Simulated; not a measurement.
# Gaps and decay in RbMgF3/KZnF3 stacks, part 2 of 2

Wanted: band edges and complex bands along the stacking of RbMgF3/KZnF3. The crystals are RbMgF3 perovskite(001) and KZnF3 perovskite(001), on a common net of side 4.12 Å (+0.0 % and +0.0 % against typed lattice constants near PBE's). Layer spacings come from each crystal relaxed along the normal on that net, and the joins take the mean spacing. The stacks are then relaxed. The first steps treat the bulk crystals alone. LDA has lattice constants of its own, so the true strain differs.

LDA DFT, plane waves, PAW files (the session's first sound run).

So far, gap on the k-mesh (eV): step 3 (the bulk crystal and its band edges, crystal RbMgF3 perovskite(001)) 7.06; step 5 (band edges, crystal KZnF3 perovskite(001)) 3.50.

The structure was built from a prototype and need not be the compound's stable phase.

### 9. Relaxation, stack RbMgF3 2 / KZnF3 2, atomic layers of each crystal 2×2

This step: LDA DFT, plane waves, PAW files.

System of this step: RbMgF3 (2) / KZnF3 (2). The cell holds 10 atoms: 6 F, 1 Mg, 1 Rb, 1 Zn and 1 K. Its edges and angles: a = 4.120 Å, b = 4.120 Å, c = 7.772 Å, α = 90.0°, β = 90.0°, γ = 90.0°. Regions: 0: RbMgF3, 5 atoms (3 F, 1 Mg and 1 Rb); 1: KZnF3, 5 atoms (3 F, 1 Zn and 1 K). The structure's axis is c.

input.yaml reads:

```yaml
crystal:
  lattice:
    - [4.12, 0.0, 0.0]
    - [0.0, 4.12, 0.0]
    - [0.0, 0.0, 7.7715314905]
  atoms:
    - { symbol: F, position: [0.5, 0.0, 0.0] }
    - { symbol: F, position: [0.0, 0.5, 0.0] }
    - { symbol: Mg, position: [0.5, 0.5, 0.0] }
    - { symbol: F, position: [0.5, 0.5, 0.2506985684] }
    - { symbol: Rb, position: [0.0, 0.0, 0.2506985684] }
    - { symbol: F, position: [0.5, 0.0, 0.5006985684] }
    - { symbol: F, position: [0.0, 0.5, 0.5006985684] }
    - { symbol: Zn, position: [0.5, 0.5, 0.5006985684] }
    - { symbol: F, position: [0.5, 0.5, 0.75] }
    - { symbol: K, position: [0.0, 0.0, 0.75] }
kpoints:
  mp_grid: { grid: [6, 6, 4] }
scf:
  occupations: { method: fixed }
  max_iter: 120
hamiltonian:
  xc: lda
output:
  eigenvalues: false
  forces: true
relax:
  f_tol: 0.02
  max_steps: 40
```

Started as:

```console
$ dft run input.yaml --threads 8 --pin off --max-ram 20480MiB --backend cpu --events-out ev --progress --plain --runs-dir out
```

The job ended after 8.8 s (8 threads of Arm Neoverse V2, shared host; peak memory 0.63 GiB).

Relaxation path:

```csv
step,energy less that of the first step (eV),largest force component (eV/Å)
1,0.0000,0.3094
2,-0.0094,0.1965
3,-0.0166,0.1319
4,-0.0180,0.0669
5,-0.0183,0.0018
6,-0.0183,0.0019
```

The run keeps the 8 symmetry operations that it works with, so distortions that break them were not tested.

The atoms that moved most (Å):

| atom | dx | dy | dz | length |
| --- | --- | --- | --- | --- |
| F7 | 0.000 | 0.000 | 0.041 | 0.041 |
| F6 | 0.000 | 0.000 | 0.041 | 0.041 |
| F1 | 0.000 | 0.000 | -0.036 | 0.036 |
| F2 | 0.000 | 0.000 | -0.036 | 0.036 |
| F4 | 0.000 | 0.000 | -0.019 | 0.019 |
| Mg3 | 0.000 | 0.000 | -0.015 | 0.015 |
| F9 | 0.000 | 0.000 | 0.015 | 0.015 |
| Rb5 | 0.000 | 0.000 | 0.011 | 0.011 |

Final coordinates:

```cif
data_structure
_symmetry_space_group_name_H-M 'P 1'
_symmetry_Int_Tables_number 1
_cell_length_a 4.1200
_cell_length_b 4.1200
_cell_length_c 7.7715
_cell_angle_alpha 90.000
_cell_angle_beta 90.000
_cell_angle_gamma 90.000
_cell_volume 131.92
loop_
_atom_site_label
_atom_site_type_symbol
_atom_site_fract_x
_atom_site_fract_y
_atom_site_fract_z
_atom_site_occupancy
F1 F 0.50000 0.00000 0.99537 1
F2 F 0.00000 0.50000 0.99537 1
Mg3 Mg 0.50000 0.50000 0.99807 1
F4 F 0.50000 0.50000 0.24821 1
Rb5 Rb 0.00000 0.00000 0.25208 1
F6 F 0.50000 0.00000 0.50597 1
F7 F 0.00000 0.50000 0.50597 1
Zn8 Zn 0.50000 0.50000 0.50190 1
F9 F 0.50000 0.50000 0.75192 1
K10 K 0.00000 0.00000 0.74864 1
```

Numbers from this step:

| Item | Value |
| --- | --- |
| free energy | -14590.3190 eV |
| Fermi energy | 3.891 eV |

The largest force component on a free atom ends at 0.0019 eV/Å.

### 10. Band edges of the superlattice, atomic layers of each crystal 2×2, k-mesh 6×6×4

Another period, with its own band edges.

input.yaml reads:

```yaml
crystal:
  lattice:
    - [4.12, 0.0, 0.0]
    - [0.0, 4.12, 0.0]
    - [0.0, 0.0, 7.7715314905]
  atoms:
    - { symbol: F, position: [0.5, 0.0, -0.0046319626] }
    - { symbol: F, position: [0.0, 0.5, -0.0046319626] }
    - { symbol: Mg, position: [0.5, 0.5, -0.001933916] }
    - { symbol: F, position: [0.5, 0.5, 0.2482090152] }
    - { symbol: Rb, position: [0.0, 0.0, 0.2520821759] }
    - { symbol: F, position: [0.5, 0.0, 0.5059695663] }
    - { symbol: F, position: [0.0, 0.5, 0.5059695663] }
    - { symbol: Zn, position: [0.5, 0.5, 0.5018995569] }
    - { symbol: F, position: [0.5, 0.5, 0.7519172984] }
    - { symbol: K, position: [0.0, 0.0, 0.7486435043] }
kpoints:
  mp_grid: { grid: [6, 6, 4] }
  band_path: { path: [VBM, CBM], npoints: 24 }
scf:
  occupations: { method: fixed }
  max_iter: 120
hamiltonian:
  xc: lda
output:
  eigenvalues: true
  write_potential: true
  write_density: true
  volumetric_format: npy
```

It took 14 s on 8 threads; peak memory 0.69 GiB.

This step gave:

```yaml
gap_on_the_k_mesh: 4.660 eV
gap_on_path: 4.660 eV, by band count; negative where bands overlap
edge_places_on_path: 0, 1.130 1/A along the path
```

The electronic bands at the labelled points (eV, zero at the Fermi level (highest filled level under fixed occupations); v1 is the highest filled band, c1 the lowest empty one):

| point | v4 | v3 | v2 | v1 | c1 | c2 |
| --- | --- | --- | --- | --- | --- | --- |
| VBM | -1.29 | -1.15 | -0.54 | 0.00 | 8.20 | 8.93 |
| halfway | -1.43 | -1.40 | -0.96 | -0.81 | 6.45 | 8.39 |
| CBM | -1.68 | -1.45 | -1.44 | -1.44 | 4.66 | 7.87 |

The searched edges give 4.66 eV, as on the mesh.

For the gap on the k-mesh, step 7 gave 4.35 eV; this run, with 10 atoms and atomic layers of each crystal 2×2, gives 4.66 eV.

### 11. Minibands and complex bands along the stacking, atomic layers of each crystal 2×2, k-mesh 6×6×4

This step: LDA DFT, plane waves, PAW files; complex bands by layer matching along the plane's normal.

Changes to input.yaml since step 10:

```diff
@@ -18,3 +18,2 @@
   mp_grid: { grid: [6, 6, 4] }
-  band_path: { path: [VBM, CBM], npoints: 24 }
 scf:
@@ -26,4 +25,6 @@
   eigenvalues: true
-  write_potential: true
-  write_density: true
-  volumetric_format: npy
+  transmission:
+    leads: [[0, 0]]
+    kpoints: [[0.0, 0.0], [-0.5, -0.5]]
+    e_range: [-1.5, 6.16]
+    de: 0.11
```

The job ended after 7.9 s (8 threads; peak memory 0.98 GiB; 56 s of CPU time).

This step gave:

```
decay constant at the filling level, zone centre          : 0.4547 Å⁻¹
decay constant at the filling level, slowest listed point : 0.4547 Å⁻¹
```

Lower lead, k parallel (0, 0); values up to 1.5 1/Å, a degenerate pair printed once or twice; energies at which all values exceed this have no row. Table of Im kz of the slowest decaying states by energy, zero at the highest filled level on the SCF mesh:

```csv
energy (eV),decay 1 (Å⁻¹),decay 2 (Å⁻¹),decay 3 (Å⁻¹),decay 4 (Å⁻¹)
-1.500,0.279,0.347,0.434,1.01
-0.950,0.342,0.575,0.597,0.649
-0.510,0.414,0.656,0.738,0.752
0.040,0.460,0.717,0.826,0.857
0.480,0.479,0.747,0.866,0.898
1.030,0.487,0.770,0.862,0.903
1.470,0.484,0.781,0.837,0.925
2.020,0.469,0.786,0.809,0.947
2.460,0.449,0.785,0.788,0.960
3.010,0.411,0.760,0.778,0.972
3.450,0.368,0.736,0.769,0.954
4.000,0.288,0.704,0.752,0.928
4.550,0.127,0.668,0.729,0.902
4.990,0.636,0.707,0.881,0.986
5.540,0.136,0.591,0.672,0.852
5.980,0.161,0.551,0.640,0.827
```

Lower lead, k parallel (-0.5, -0.5); values up to 1.5 1/Å, a degenerate pair printed once or twice; energies at which all values exceed this have no row. Table of Im kz of the slowest decaying states by energy, zero at the highest filled level on the SCF mesh:

```csv
energy (eV),decay 1 (Å⁻¹),decay 2 (Å⁻¹),decay 3 (Å⁻¹),decay 4 (Å⁻¹)
-1.50,0.358,0.384,0.821,0.932
-1.17,0.0733,0.382,0.477,0.510
-0.84,0.338,0.355,0.601,0.976
-0.62,0.223,0.439,0.648,1.08
-0.29,0.345,0.526,0.706,1.17
0.04,0.497,0.590,0.756,1.19
0.37,0.587,0.638,0.800,1.21
0.59,0.633,0.664,0.827,1.22
0.92,0.689,0.696,0.863,1.20
1.25,0.720,0.735,0.896,1.18
1.58,0.739,0.773,0.925,1.17
1.80,0.749,0.794,0.943,1.16
2.13,0.760,0.820,0.967,1.15
2.46,0.766,0.840,0.987,1.14
2.79,0.769,0.854,1.00,1.14
3.01,0.769,0.861,1.01,1.13
3.34,0.767,0.869,1.02,1.12
3.67,0.761,0.872,1.01,1.11
4.00,0.752,0.872,0.991,1.10
4.22,0.744,0.870,0.974,1.10
4.55,0.730,0.866,0.945,1.09
4.88,0.713,0.859,0.914,1.09
5.21,0.693,0.850,0.881,1.09
5.43,0.678,0.844,0.859,1.09
5.76,0.652,0.825,0.833,1.09
6.09,0.623,0.791,0.822,1.08
```

At the listed wavevectors the last open channel is at -0.51 eV and the next at +4.66 eV on the grid, wider than the gap, since narrow bands can fall between grid energies. At +2.35 eV, the grid energy nearest the filling level (the middle of the gap on the SCF mesh), the slowest state at the listed wavevectors decays with κ = 0.455 Å⁻¹, its amplitude falling by e over 2.2 Å.

### 12. Relaxing the interfaces, stack RbMgF3 2 / KZnF3 8, atomic layers of each crystal 2×8

This step: LDA DFT, plane waves, PAW files.

System of this step: RbMgF3 (2) / KZnF3 (8). The cell holds 25 atoms: 15 F, 1 Mg, 1 Rb, 4 Zn and 4 K. Its edges and angles: a = 4.120 Å, b = 4.120 Å, c = 19.396 Å, α = 90.0°, β = 90.0°, γ = 90.0°. Regions: 0: RbMgF3, 5 atoms (3 F, 1 Mg and 1 Rb); 1: KZnF3, 20 atoms (12 F, 4 Zn and 4 K). The structure's axis is c.

input.yaml reads:

```yaml
crystal:
  lattice:
    - [4.12, 0.0, 0.0]
    - [0.0, 4.12, 0.0]
    - [0.0, 0.0, 19.3962550489]
  atoms:
    - { symbol: F, position: [0.5, 0.0, 0.0] }
    - { symbol: F, position: [0.0, 0.5, 0.0] }
    - { symbol: Mg, position: [0.5, 0.5, 0.0] }
    - { symbol: F, position: [0.5, 0.5, 0.1004478346] }
    - { symbol: Rb, position: [0.0, 0.0, 0.1004478346] }
    - { symbol: F, position: [0.5, 0.0, 0.2006157726] }
    - { symbol: F, position: [0.0, 0.5, 0.2006157726] }
    - { symbol: Zn, position: [0.5, 0.5, 0.2006157726] }
[... 13 atom lines left out ...]
    - { symbol: F, position: [0.0, 0.5, 0.7999440207] }
    - { symbol: Zn, position: [0.5, 0.5, 0.7999440207] }
    - { symbol: F, position: [0.5, 0.5, 0.899832062] }
    - { symbol: K, position: [0.0, 0.0, 0.899832062] }
kpoints:
  mp_grid: { grid: [6, 6, 2] }
scf:
  occupations: { method: fixed }
  max_iter: 120
hamiltonian:
  xc: lda
output:
  eigenvalues: false
  forces: true
relax:
  f_tol: 0.02
  max_steps: 40
```

Run time: 39 s. Hardware: 8 threads; peak memory 1.9 GiB; 5 min of CPU time.

Relaxation path:

```
step  energy less that of the first step (eV)  largest force component (eV/Å)
   1                                   0.0000                          0.3134
   2                                  -0.0117                          0.1936
   3                                  -0.0191                          0.1197
   4                                  -0.0204                          0.0747
   5                                  -0.0209                          0.0024
   6                                  -0.0209                          0.0024
```

The run keeps the 8 symmetry operations that it works with, so distortions that break them were not tested.

The atoms that moved most (Å):

```
atom     dx     dy      dz  length
  F1  0.000  0.000  -0.047   0.047
  F2  0.000  0.000  -0.047   0.047
 K25  0.000  0.000  -0.035   0.035
  F7  0.000  0.000   0.034   0.034
  F6  0.000  0.000   0.034   0.034
  F4  0.000  0.000  -0.031   0.031
 Mg3  0.000  0.000  -0.023   0.023
 K10  0.000  0.000   0.022   0.022
```

The largest force component on a free atom ends at 0.0024 eV/Å.

### 13. Band edges of the superlattice, atomic layers of each crystal 2×8, k-mesh 6×6×2

input.yaml reads:

```yaml
crystal:
  lattice:
    - [4.12, 0.0, 0.0]
    - [0.0, 4.12, 0.0]
    - [0.0, 0.0, 19.3962550489]
  atoms:
    - { symbol: F, position: [0.5, 0.0, -0.0023993353] }
    - { symbol: F, position: [0.0, 0.5, -0.0023993353] }
    - { symbol: Mg, position: [0.5, 0.5, -0.0012067962] }
    - { symbol: F, position: [0.5, 0.5, 0.098867046] }
    - { symbol: Rb, position: [0.0, 0.0, 0.1005956476] }
    - { symbol: F, position: [0.5, 0.0, 0.2023442181] }
    - { symbol: F, position: [0.0, 0.5, 0.2023442181] }
    - { symbol: Zn, position: [0.5, 0.5, 0.2002805668] }
[... 13 atom lines left out ...]
    - { symbol: F, position: [0.0, 0.5, 0.8001559151] }
    - { symbol: Zn, position: [0.5, 0.5, 0.8005885232] }
    - { symbol: F, position: [0.5, 0.5, 0.9003048186] }
    - { symbol: K, position: [0.0, 0.0, 0.8980037523] }
kpoints:
  mp_grid: { grid: [6, 6, 2] }
  band_path: { path: [VBM, CBM], npoints: 24 }
scf:
  occupations: { method: fixed }
  max_iter: 120
hamiltonian:
  xc: lda
output:
  eigenvalues: true
  write_potential: true
  write_density: true
  volumetric_format: npy
```

Wall time 1.9 min (8 threads); peak memory 2.7 GiB; 15 min of CPU time.

The searched edges give 3.83 eV, as on the mesh.

Between step 7 and this run (25 atoms and atomic layers of each crystal 2×8) the value for the gap on the k-mesh moves from 4.35 eV to 3.83 eV.

### 14. Minibands and complex bands along the stacking, atomic layers of each crystal 2×8

This step: LDA DFT, plane waves, PAW files; complex bands by layer matching along the plane's normal.

Changes to input.yaml since step 13:

```diff
@@ -33,3 +33,2 @@
   mp_grid: { grid: [6, 6, 2] }
-  band_path: { path: [VBM, CBM], npoints: 24 }
 scf:
@@ -41,4 +40,6 @@
   eigenvalues: true
-  write_potential: true
-  write_density: true
-  volumetric_format: npy
+  transmission:
+    leads: [[0, 0]]
+    kpoints: [[0.0, 0.0], [-0.5, -0.5]]
+    e_range: [-1.5, 5.33]
+    de: 0.1
```

It took 26 s on 8 threads; peak memory 2 GiB.

Lower lead, k parallel (0, 0); values up to 0.9291 1/Å, a degenerate pair printed once or twice; energies at which all values exceed this have no row. Im kz of the slowest decaying states against energy, zero at the highest filled level on the SCF mesh:

| energy (eV) | decay 1 (Å⁻¹) | decay 2 (Å⁻¹) | decay 3 (Å⁻¹) | decay 4 (Å⁻¹) |
| --- | --- | --- | --- | --- |
| -1.500 | 0.287 | 0.395 | 0.452 | 0.491 |
| -1.000 | 0.411 | 0.625 | 0.626 | 0.681 |
| -0.500 | 0.460 | 0.698 | 0.802 | 0.808 |
| 0.000 | 0.480 | 0.742 | 0.888 | 0.914 |
| 0.500 | 0.483 | 0.770 | 0.925 | - |
| 1.000 | 0.473 | 0.787 | 0.895 | - |
| 1.500 | 0.452 | 0.796 | 0.865 | - |
| 2.000 | 0.420 | 0.798 | 0.835 | - |
| 2.500 | 0.376 | 0.795 | 0.806 | - |
| 3.000 | 0.314 | 0.776 | 0.787 | - |
| 3.500 | 0.216 | 0.746 | 0.774 | - |
| 4.000 | 0.0830 | 0.713 | 0.756 | 0.904 |
| 4.500 | 0.677 | 0.734 | 0.876 | - |
| 5.000 | 0.0452 | 0.638 | 0.707 | 0.846 |

At the listed wavevectors the last open channel is at -1.20 eV and the next at +4.40 eV on the grid, wider than the gap, since narrow bands can fall between grid energies. At +1.90 eV, the grid energy nearest the filling level (the middle of the gap on the SCF mesh), the slowest state at the listed wavevectors decays with κ = 0.427 Å⁻¹, its amplitude falling by e over 2.3 Å.

### 15. Results

```json
{
 "gap, 8+4 layers": "4.35 eV",
 "gap, 2+2 layers": "4.66 eV",
 "gap, 2+8 layers": "3.83 eV",
 "least decay at +2.20 eV, listed points, 8+4 layers": "0.470 Å⁻¹",
 "least decay at +2.35 eV, listed points, 2+2 layers": "0.455 Å⁻¹",
 "least decay at +1.90 eV, listed points, 2+8 layers": "0.427 Å⁻¹"
}
```

The gap is smallest for 2+8 layers and largest for 2+2, a spread of 0.83 eV (3.83 to 4.66 eV). Only the second crystal's layer differs between these two. Thickening the second crystal alone, from 2 to 8 planes, takes the gap from 4.66 to 3.83 eV. A semilocal functional narrows gaps.

[Logs are printed without paths, hosts, clocks, repeated set-up lines and the standing remarks that a program may print on its own settings, such as how far it seeks lower states.]

[Hosts, paths, dates, database ids (printed as entryN), source tags and the programs' standing remarks are cut or masked in the printed files.]
